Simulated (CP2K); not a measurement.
Consider thioanisole at its PBE geometry (Å).

```xyz
16

C    -2.7997   -0.8700   -0.3696
S    -1.9990    0.7050   -0.7434
C    -0.3250    0.4493   -0.2456
C     0.1847   -0.7527    0.2715
C     1.5337   -0.8417    0.6354
C     2.3871    0.2541    0.4917
C     1.8788    1.4537   -0.0223
C     0.5382    1.5544   -0.3879
H    -3.8528   -0.7379   -0.6471
H    -2.3779   -1.6913   -0.9632
H    -2.7434   -1.1084    0.7004
H    -0.4572   -1.6227    0.3947
H     1.9147   -1.7817    1.0357
H     3.4358    0.1773    0.7760
H     2.5309    2.3198   -0.1392
H     0.1510    2.4930   -0.7871
```

Method: CP2K XAS_TDP, all-electron GAPW, PBEh(45%), aug-cc-pVDZ, TDA, GW2X-corrected core level, ZORA, spin–orbit coupling.

Predict the bright core excitations at the S L₂,₃ edge.

Leading lines: S2 168.25 eV. The leading line of an atom is its first one with 35 % of the strongest within 2.5 eV of its lowest line over the strength cut. Core ionisation energies at this level: S2 170.45/170.53/171.58 eV; the 2p½ level lies 1.09 eV above the 2p3/2 pair.

The first six lines of each atom computed with a strength over 0.0003:

```tsv
atom	energy (eV)	states	strength, one atom	above the computed threshold
S2 (bonded to 2 C)	166.96	2	0.0019	
	167.21	1	0.0016	
	167.99	1	0.0005	
	168.06	2	0.0007	
	168.09	2	0.0012	
	168.12	3	0.0005
```

Lines are vertical, at one geometry, with no vibrational structure. GW2X ionisation energies and lines can be off by 1 to 2 eV either way, and a good line position may hide errors that cancel. Rydberg lines, and the discretised continuum above threshold, depend on the basis and the box.

Measured cost: 75 s on 2 threads of Arm Neoverse V1, shared host (CP2K, core-level spectrum, PBEh(45%), all-electron, C7H8S, 16 atoms, basis aug-cc-pVDZ).

[Banner, clock and machine lines of the logs are left out without a mark of their own.]

[Logs are printed without paths, hosts, clocks, repeated set-up lines and the standing remarks that a program may print on its own settings, such as how far it seeks lower states.]

[Hosts, paths, dates, database ids (printed as entryN), source tags and the programs' standing remarks are cut or masked in the printed files.]
